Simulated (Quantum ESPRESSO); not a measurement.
# 1T-SnSSe, 1 layer, stepped through biaxial strain, part 4 of 7

Wanted: a table for 1T-SnSSe, 1 layer against biaxial strain, and what can be fitted to it.

Quantum ESPRESSO 7.5; plane-wave DFT, PBE, GBRV ultrasoft pseudopotentials.

So far. Step 2 (Relaxing cell and ions of the reference):  The last row is no step: it is a fresh SCF in the final cell with a new plane-wave basis, +5 meV from the row before. Step 3 (Relaxing the ions, -4 %): The relaxation lowers the energy by 9 meV an atom.

**6. Band structure, -4 %**

Bands along a path place the edges.

m0.bands.in reads:

```
&control
  prefix = 'm0.bands'
  outdir = './out'
  pseudo_dir = './pseudo'
  calculation = 'bands'
  tefield = .true.
  dipfield = .true.
/
&system
  ibrav = 0
  nat = 3
  ntyp = 3
  ecutwfc = 40
  ecutrho = 200
  occupations = 'smearing'
  smearing = 'fd'
  degauss = 0.002
  edir = 3
  emaxpos = 0.97
  eopreg = 0.04
  eamp = 0.0
  nbnd = 19
/
&electrons
  conv_thr = 1e-07
  mixing_beta = 0.4
  electron_maxstep = 120
  mixing_mode = 'plain'
/
ATOMIC_SPECIES
  Se  78.9710  se_pbe_v1.uspp.F.UPF
  Sn  118.7100  sn_pbe_v1.4.uspp.F.UPF
  S   32.0600  s_pbe_v1.4.uspp.F.UPF
CELL_PARAMETERS angstrom
  3.61141231776000 0.00000000000000 0.00000000000000
  -1.80570615840000 3.12757481088000 0.00000000000000
  0.00000000000000 0.00000000000000 17.04787102000000
ATOMIC_POSITIONS crystal
  Se  0.666666666700 0.333333333300 0.407488594400
  Sn  0.000000000000 0.000000000000 0.505624506800
  S   0.333333333300 0.666666666700 0.594483643200
K_POINTS crystal_b
4
  0.0000000000 0.0000000000 0.0000000000 12
  0.5000000000 0.0000000000 0.0000000000 12
  0.3333333333 0.3333333333 0.0000000000 12
  0.0000000000 0.0000000000 0.0000000000 1
```

Launch:

```
> cp -r out/m0.scf.save out/m0.bands.save
> cp out/m0.scf.xml out/m0.bands.xml
> OMP_NUM_THREADS=1 mpirun -n 4 pw.x -nk 4 -in m0.bands.in > m0.bands.out
```

The log of the run:

```text
[banner, memory and clock lines left out]
Program PWSCF v.7.5 starts

          URL

     Presently no symmetry can be used with electric field

     Atomic positions and unit cell read from directory:
     ./out/m0.bands.save/

     G-vector sticks info

     bravais-lattice index     =            0
     lattice parameter (alat)  =       6.8246  a.u.
     unit-cell volume          =    1299.4259 (a.u.)^3
     number of atoms/cell      =            3
     number of atomic types    =            3
     number of electrons       =        26.00
     number of Kohn-Sham states=           19
     kinetic-energy cutoff     =      40.0000  Ry
     charge density cutoff     =     200.0000  Ry
     Exchange-correlation=  SLA  PW   PBX  PBC
                           (   1   4   3   4   0   0   0)

     celldm(1)=   6.824580  celldm(2)=   0.000000  celldm(3)=   0.000000
     celldm(4)=   0.000000  celldm(5)=   0.000000  celldm(6)=   0.000000

     crystal axes: (cart. coord. in units of alat)
               a(1) = (   1.000000   0.000000   0.000000 )
               a(2) = (  -0.500000   0.866025   0.000000 )
               a(3) = (   0.000000   0.000000   4.720555 )

     reciprocal axes: (cart. coord. in units 2 pi/alat)
               b(1) = (  1.000000  0.577350 -0.000000 )
               b(2) = (  0.000000  1.154701  0.000000 )
               b(3) = (  0.000000 -0.000000  0.211839 )

     PseudoPot. # 1 for Se read from file:
     ./pseudo/se_pbe_v1.uspp.F.UPF
     Pseudo is Ultrasoft + core correction, Zval =  6.0
     Generated by new atomic code, or converted to UPF format
     Using radial grid of  877 points,  6 beta functions with:
                l(1) =   0
                l(2) =   0
                l(3) =   1
                l(4) =   1
                l(5) =   2
                l(6) =   2
     Q(r) pseudized with  8 coefficients,  rinner =    1.300   1.300   1.300
                                                       1.300   1.300

     PseudoPot. # 2 for Sn read from file:
     ./pseudo/sn_pbe_v1.4.uspp.F.UPF
     Pseudo is Ultrasoft + core correction, Zval = 14.0
     Generated by new atomic code, or converted to UPF format
     Using radial grid of  891 points,  6 beta functions with:
                l(1) =   0
                l(2) =   0
                l(3) =   1
                l(4) =   1
                l(5) =   2
                l(6) =   2
     Q(r) pseudized with  8 coefficients,  rinner =    1.350   1.350   1.350
                                                       1.350   1.350

     PseudoPot. # 3 for S  read from file:
     ./pseudo/s_pbe_v1.4.uspp.F.UPF
     Pseudo is Ultrasoft + core correction, Zval =  6.0
     Generated by new atomic code, or converted to UPF format
     Using radial grid of  907 points,  6 beta functions with:
                l(1) =   0
                l(2) =   0
                l(3) =   1
                l(4) =   1
                l(5) =   2
                l(6) =   2
     Q(r) pseudized with  8 coefficients,  rinner =    1.300   1.300   1.300
                                                       1.300   1.300

     atomic species   valence    mass     pseudopotential
     Se                6.00    78.97100     Se( 1.00)
     Sn               14.00   118.71000     Sn( 1.00)
     S                 6.00    32.06000     S ( 1.00)

     No symmetry found

   Cartesian axes

     site n.     atom                  positions (alat units)
         1        Se     tau(   1) = (   0.5000000   0.2886751   1.9235724  )
         2        Sn     tau(   2) = (   0.0000000   0.0000000   2.3868284  )
         3        S      tau(   3) = (   0.0000000   0.5773503   2.8062928  )

     number of k points=    37  Fermi-Dirac smearing, width (Ry)=  0.0020
                       cart. coord. in units 2pi/alat
        k(    1) = (   0.0000000   0.0000000   0.0000000), wk =   0.0540541
        k(    2) = (   0.0416667   0.0240563   0.0000000), wk =   0.0540541
        k(    3) = (   0.0833333   0.0481125   0.0000000), wk =   0.0540541
        k(    4) = (   0.1250000   0.0721688   0.0000000), wk =   0.0540541
        k(    5) = (   0.1666667   0.0962250   0.0000000), wk =   0.0540541
        k(    6) = (   0.2083333   0.1202813   0.0000000), wk =   0.0540541
        k(    7) = (   0.2500000   0.1443376   0.0000000), wk =   0.0540541
        k(    8) = (   0.2916667   0.1683938   0.0000000), wk =   0.0540541
        k(    9) = (   0.3333333   0.1924501   0.0000000), wk =   0.0540541
        k(   10) = (   0.3750000   0.2165064   0.0000000), wk =   0.0540541
        k(   11) = (   0.4166667   0.2405626   0.0000000), wk =   0.0540541
        k(   12) = (   0.4583333   0.2646189   0.0000000), wk =   0.0540541
        k(   13) = (   0.5000000   0.2886751   0.0000000), wk =   0.0540541
        k(   14) = (   0.4861111   0.3127314   0.0000000), wk =   0.0540541
        k(   15) = (   0.4722222   0.3367877   0.0000000), wk =   0.0540541
        k(   16) = (   0.4583333   0.3608439   0.0000000), wk =   0.0540541
        k(   17) = (   0.4444444   0.3849002   0.0000000), wk =   0.0540541
        k(   18) = (   0.4305556   0.4089564   0.0000000), wk =   0.0540541
        k(   19) = (   0.4166667   0.4330127   0.0000000), wk =   0.0540541
        k(   20) = (   0.4027778   0.4570690   0.0000000), wk =   0.0540541
        k(   21) = (   0.3888889   0.4811252   0.0000000), wk =   0.0540541
        k(   22) = (   0.3750000   0.5051815   0.0000000), wk =   0.0540541
        k(   23) = (   0.3611111   0.5292377   0.0000000), wk =   0.0540541
        k(   24) = (   0.3472222   0.5532940   0.0000000), wk =   0.0540541
        k(   25) = (   0.3333333   0.5773503   0.0000000), wk =   0.0540541
        k(   26) = (   0.3055556   0.5292377   0.0000000), wk =   0.0540541
        k(   27) = (   0.2777778   0.4811252   0.0000000), wk =   0.0540541
        k(   28) = (   0.2500000   0.4330127   0.0000000), wk =   0.0540541
        k(   29) = (   0.2222222   0.3849002   0.0000000), wk =   0.0540541
        k(   30) = (   0.1944444   0.3367877   0.0000000), wk =   0.0540541
        k(   31) = (   0.1666667   0.2886751   0.0000000), wk =   0.0540541
        k(   32) = (   0.1388889   0.2405626   0.0000000), wk =   0.0540541
        k(   33) = (   0.1111111   0.1924501   0.0000000), wk =   0.0540541
        k(   34) = (   0.0833333   0.1443376   0.0000000), wk =   0.0540541
        k(   35) = (   0.0555556   0.0962250   0.0000000), wk =   0.0540541
        k(   36) = (   0.0277778   0.0481125   0.0000000), wk =   0.0540541
        k(   37) = (   0.0000000   0.0000000   0.0000000), wk =   0.0540541

     Dense  grid:    62161 G-vectors     FFT dimensions: (  32,  32, 150)

[...]
k = 0.1667 0.0962 0.0000 (  5534 PWs)   bands (ev):

   -22.4529 -22.4200 -22.3721 -22.3642 -22.3570 -14.9083 -13.4466  -7.1037
    -3.5584  -2.7646  -2.4448  -2.3479  -1.0562   1.4841   3.0967   4.2015
     4.5522   4.7244   5.0262

          k = 0.2083 0.1203 0.0000 (  5558 PWs)   bands (ev):

   -22.4609 -22.4116 -22.3780 -22.3579 -22.3568 -14.7358 -13.3256  -7.1468
    -4.1116  -2.9808  -2.6538  -2.5179  -1.1447   1.3025   3.1213   4.4536
     4.7127   4.8581   5.2993

          k = 0.2500 0.1443 0.0000 (  5550 PWs)   bands (ev):

   -22.4700 -22.4035 -22.3844 -22.3556 -22.3504 -14.5321 -13.1940  -7.2493
    -4.6131  -3.3529  -2.8599  -2.4633  -1.2376   1.0027   3.1775   4.4801
     4.8219   5.0469   5.5411

          k = 0.2917 0.1684 0.0000 (  5554 PWs)   bands (ev):

   -22.4796 -22.3969 -22.3904 -22.3529 -22.3429 -14.3028 -13.0628  -7.4269
    -5.0411  -3.6584  -3.0509  -2.3865  -1.3280   0.6711   3.2018   4.3681
     4.8750   5.1738   5.5649

          k = 0.3333 0.1925 0.0000 (  5568 PWs)   bands (ev):

   -22.4889 -22.3956 -22.3924 -22.3487 -22.3358 -14.0567 -12.9460  -7.6685
    -5.3962  -3.8550  -3.2177  -2.3220  -1.4098   0.3585   3.1835   4.2164
     4.8844   5.0455   5.7741

          k = 0.3750 0.2165 0.0000 (  5552 PWs)   bands (ev):

   -22.4971 -22.3999 -22.3898 -22.3438 -22.3296 -13.8072 -12.8592  -7.9329
    -5.6871  -3.9445  -3.3535  -2.2836  -1.4781   0.0959   3.1413   4.0842
     4.8175   4.8688   6.1291

          k = 0.4167 0.2406 0.0000 (  5564 PWs)   bands (ev):

   -22.5035 -22.4031 -22.3885 -22.3392 -22.3249 -13.5744 -12.8156  -8.1676
    -5.9113  -3.9586  -3.4537  -2.2746  -1.5294  -0.0971   3.0968   4.0039
     4.5910   4.8453   6.5587

          k = 0.4583 0.2646 0.0000 (  5574 PWs)   bands (ev):

   -22.5076 -22.4051 -22.3880 -22.3361 -22.3220 -13.3923 -12.8149  -8.3277
    -6.0552  -3.9412  -3.5150  -2.2836  -1.5612  -0.2123   3.0646   3.9819
     4.4121   4.8265   7.0418

          k = 0.5000 0.2887 0.0000 (  5578 PWs)   bands (ev):

   -22.5090 -22.4057 -22.3879 -22.3350 -22.3209 -13.3176 -12.8255  -8.3843
    -6.1051  -3.9303  -3.5356  -2.2901  -1.5720  -0.2501   3.0528   3.9868
     4.3377   4.8195   7.4887

          k = 0.4861 0.3127 0.0000 (  5578 PWs)   bands (ev):

   -22.5083 -22.4054 -22.3885 -22.3354 -22.3210 -13.3129 -12.8234  -8.3838
    -6.0976  -3.9332  -3.5789  -2.2868  -1.6103  -0.2101   3.0945   3.9996
     4.3643   4.7909   7.4971

          k = 0.4722 0.3368 0.0000 (  5576 PWs)   bands (ev):

   -22.5065 -22.4044 -22.3902 -22.3364 -22.3211 -13.2988 -12.8175  -8.3825
    -6.0752  -3.9444  -3.6979  -2.2783  -1.7159  -0.1020   3.2099   4.0398
     4.4410   4.7162   7.5220

          k = 0.4583 0.3608 0.0000 (  5562 PWs)   bands (ev):

   -22.5034 -22.4029 -22.3930 -22.3380 -22.3214 -13.2757 -12.8080  -8.3810
    -6.0380  -3.9807  -3.8563  -2.2677  -1.8669   0.0476   3.3714   4.1139
     4.5083   4.6756   7.5622

          k = 0.4444 0.3849 0.0000 (  5560 PWs)   bands (ev):

   -22.4994 -22.4007 -22.3967 -22.3403 -22.3217 -13.2441 -12.7960  -8.3801
    -5.9864  -4.1245  -3.9526  -2.2581  -2.0378   0.2106   3.5399   4.2204
     4.4297   4.8445   7.6163

          k = 0.4306 0.4090 0.0000 (  5573 PWs)   bands (ev):

   -22.4943 -22.4017 -22.3977 -22.3431 -22.3221 -13.2047 -12.7826  -8.3810
    -5.9206  -4.3366  -4.0115  -2.2585  -2.1974   0.3637   3.6810   4.2141
     4.4879   5.1145   7.6819

          k = 0.4167 0.4330 0.0000 (  5571 PWs)   bands (ev):

   -22.4886 -22.4072 -22.3945 -22.3463 -22.3226 -13.1588 -12.7694  -8.3849
    -5.8415  -4.5505  -4.0905  -2.3594  -2.2359   0.4910   3.7851   4.0970
     4.7171   5.4465   7.7538

          k = 0.4028 0.4571 0.0000 (  5577 PWs)   bands (ev):

   -22.4822 -22.4133 -22.3907 -22.3498 -22.3232 -13.1074 -12.7585  -8.3927
    -5.7499  -4.7472  -4.1997  -2.4640  -2.2378   0.5841   3.8595   3.9910
     4.9816   5.8234   7.8191

          k = 0.3889 0.4811 0.0000 (  5575 PWs)   bands (ev):

   -22.4755 -22.4200 -22.3865 -22.3536 -22.3237 -13.0521 -12.7520  -8.4047
    -5.6479  -4.9153  -4.3379  -2.5270  -2.2447   0.6422   3.8968   3.9291
     5.2367   6.2257   7.8481

          k = 0.3750 0.5052 0.0000 (  5563 PWs)   bands (ev):

   -22.4686 -22.4269 -22.3821 -22.3575 -22.3242 -12.9947 -12.7529  -8.4200
    -5.5394  -5.0457  -4.4959  -2.5510  -2.2594   0.6705   3.8611   3.9536
     5.4471   6.6289   7.8346

          k = 0.3611 0.5292 0.0000 (  5555 PWs)   bands (ev):

   -22.4618 -22.4338 -22.3776 -22.3615 -22.3247 -12.9372 -12.7639  -8.4362
    -5.4362  -5.1262  -4.6592  -2.5453  -2.2820   0.6782   3.8461   3.9683
     5.5880   6.9953   7.7815

          k = 0.3472 0.5533 0.0000 (  5577 PWs)   bands (ev):

   -22.4553 -22.4404 -22.3733 -22.3654 -22.3250 -12.8822 -12.7875  -8.4495
    -5.3693  -5.1349  -4.8069  -2.5239  -2.3083   0.6759   3.8539   3.9646
     5.6578   7.2634   7.7144

          k = 0.3333 0.5774 0.0000 (  5589 PWs)   bands (ev):

   -22.4511 -22.4446 -22.3693 -22.3693 -22.3251 -12.8413 -12.8169  -8.4550
    -5.3544  -5.1043  -4.8833  -2.5096  -2.3231   0.6733   3.8662   3.9546
     5.6757   7.3572   7.6897

          k = 0.3056 0.5292 0.0000 (  5561 PWs)   bands (ev):

   -22.4601 -22.4352 -22.3763 -22.3632 -22.3246 -12.9633 -12.7477  -8.4234
    -5.3970  -5.1611  -4.6586  -2.5819  -2.2537   0.6941   3.7814   4.0292
     5.6361   7.2015   7.5650

          k = 0.2778 0.4811 0.0000 (  5563 PWs)   bands (ev):

   -22.4689 -22.4250 -22.3819 -22.3603 -22.3235 -13.1677 -12.7109  -8.3127
    -5.4795  -5.0652  -4.3072  -2.7075  -2.1330   0.7667   3.6448   4.1487
     5.5474   6.9708   7.1593

          k = 0.2500 0.4330 0.0000 (  5559 PWs)   bands (ev):

   -22.4741 -22.4167 -22.3857 -22.3601 -22.3234 -13.4292 -12.7282  -8.1202
    -5.4567  -4.8966  -3.9328  -2.7866  -2.0315   0.8850   3.5554   4.2353
     5.4184   6.6711   6.7361

          k = 0.2222 0.3849 0.0000 (  5571 PWs)   bands (ev):

   -22.4754 -22.4111 -22.3874 -22.3610 -22.3258 -13.7235 -12.8006  -7.8691
    -5.2914  -4.7170  -3.5655  -2.7536  -1.9696   1.0302   3.5583   4.2417
     5.2554   6.2948   6.3449

          k = 0.1944 0.3368 0.0000 (  5545 PWs)   bands (ev):

   -22.4732 -22.4084 -22.3869 -22.3620 -22.3312 -14.0260 -12.9183  -7.6010
    -4.9906  -4.5297  -3.2307  -2.5918  -1.9340   1.1846   3.6542   4.1458
     5.0595   5.9385   6.0190

          k = 0.1667 0.2887 0.0000 (  5541 PWs)   bands (ev):

   -22.4683 -22.4089 -22.3842 -22.3624 -22.3392 -14.3164 -13.0649  -7.3661
    -4.5884  -4.2726  -2.9521  -2.3749  -1.8603   1.3371   3.7790   3.9847
     4.8344   5.6073   5.7827

          k = 0.1389 0.2406 0.0000 (  5517 PWs)   bands (ev):

   -22.4617 -22.4125 -22.3796 -22.3623 -22.3483 -14.5796 -13.2221  -7.2036
    -4.1465  -3.8531  -2.7762  -2.1953  -1.6627   1.4764   3.6912   3.9462
     4.6388   5.2887   5.5349

          k = 0.1111 0.1925 0.0000 (  5511 PWs)   bands (ev):

   -22.4546 -22.4185 -22.3736 -22.3636 -22.3553 -14.8052 -13.3730  -7.1208
    -3.6675  -3.2873  -2.7349  -2.0122  -1.3936   1.5692   3.5237   3.8354
     4.5518   4.9842   5.2301

          k = 0.0833 0.1443 0.0000 (  5515 PWs)   bands (ev):

   -22.4482 -22.4256 -22.3694 -22.3668 -22.3568 -14.9863 -13.5039  -7.0959
    -3.1309  -2.7847  -2.6768  -1.7915  -1.1507   1.5401   3.4841   3.5596
     4.4655   4.7072   4.9259

          k = 0.0556 0.0962 0.0000 (  5511 PWs)   bands (ev):

   -22.4432 -22.4323 -22.3744 -22.3613 -22.3565 -15.1184 -13.6045  -7.0999
    -2.8315  -2.5827  -2.2137  -1.4782  -0.9800   1.3420   3.1734   3.6283
     4.2626   4.5015   4.7213

          k = 0.0278 0.0481 0.0000 (  5493 PWs)   bands (ev):

   -22.4399 -22.4371 -22.3777 -22.3573 -22.3560 -15.1985 -13.6676  -7.1107
    -2.8723  -2.1269  -1.9922  -1.0751  -0.8933   1.0702   2.7718   3.8698
     4.0856   4.3428   4.6211

          k = 0.0000 0.0000 0.0000 (  5513 PWs)   bands (ev):

   -22.4389 -22.4389 -22.3788 -22.3559 -22.3559 -15.2254 -13.6891  -7.1156
    -2.8871  -1.9353  -1.9353  -0.8730  -0.8730   0.9332   2.5867   4.0250
     4.0250   4.2433   4.5892

     XML data file, pseudopotentials, collected wavefunctions

                                        0.00s GPU  (     683 calls)
[key lines of the parts left out:]
Dipole field         -0.0004 Ry au,
```

The job ended after 29 s (4 MPI ranks of Arm Neoverse V1, shared host; peak memory 0.31 GiB).

Numbers from this step:

```
valence top, on the run's zero       : -0.8730 eV
conduction bottom, on the run's zero : -0.2501 eV
```

Band numbers count within the set of bands kept for display. Electronic bands along the path, in eV, zero at the highest filled level of the SCF mesh; v1 is the highest filled band, c1 the lowest empty one:

| point | v4 | v3 | v2 | v1 | c1 | c2 | c3 | c4 |
| --- | --- | --- | --- | --- | --- | --- | --- | --- |
| Γ | -1.06 | -1.06 | 0.00 | 0.00 | 1.81 | 3.46 | 4.90 | 4.90 |
| halfway | -2.48 | -1.99 | -1.59 | -0.36 | 1.88 | 4.05 | 5.35 | 5.69 |
| M | -3.06 | -2.66 | -1.42 | -0.70 | 0.62 | 3.93 | 4.86 | 5.21 |
| halfway | -3.68 | -3.22 | -1.49 | -1.36 | 1.36 | 4.66 | 4.97 | 5.59 |
| K | -4.23 | -4.01 | -1.64 | -1.45 | 1.55 | 4.74 | 4.83 | 6.55 |
| halfway | -3.40 | -2.08 | -1.50 | -0.99 | 2.21 | 4.65 | 4.86 | 5.71 |
| Γ | -1.06 | -1.06 | 0.00 | 0.00 | 1.81 | 3.46 | 4.90 | 4.90 |

Along this path the valence top lies at Γ and the conduction bottom at M.

(Continued in part 5 of 7.)

[Logs are printed without paths, hosts, clocks, repeated set-up lines and the standing remarks that a program may print on its own settings, such as how far it seeks lower states.]

[Hosts, paths, dates, database ids (printed as entryN), source tags and the programs' standing remarks are cut or masked in the printed files.]

[Maps of the electrostatic potential energy from the unnamed code leave out the sawtooth potential of an applied field or a dipole correction, so their vacuum need not be flat; planar profiles and work functions include it.]
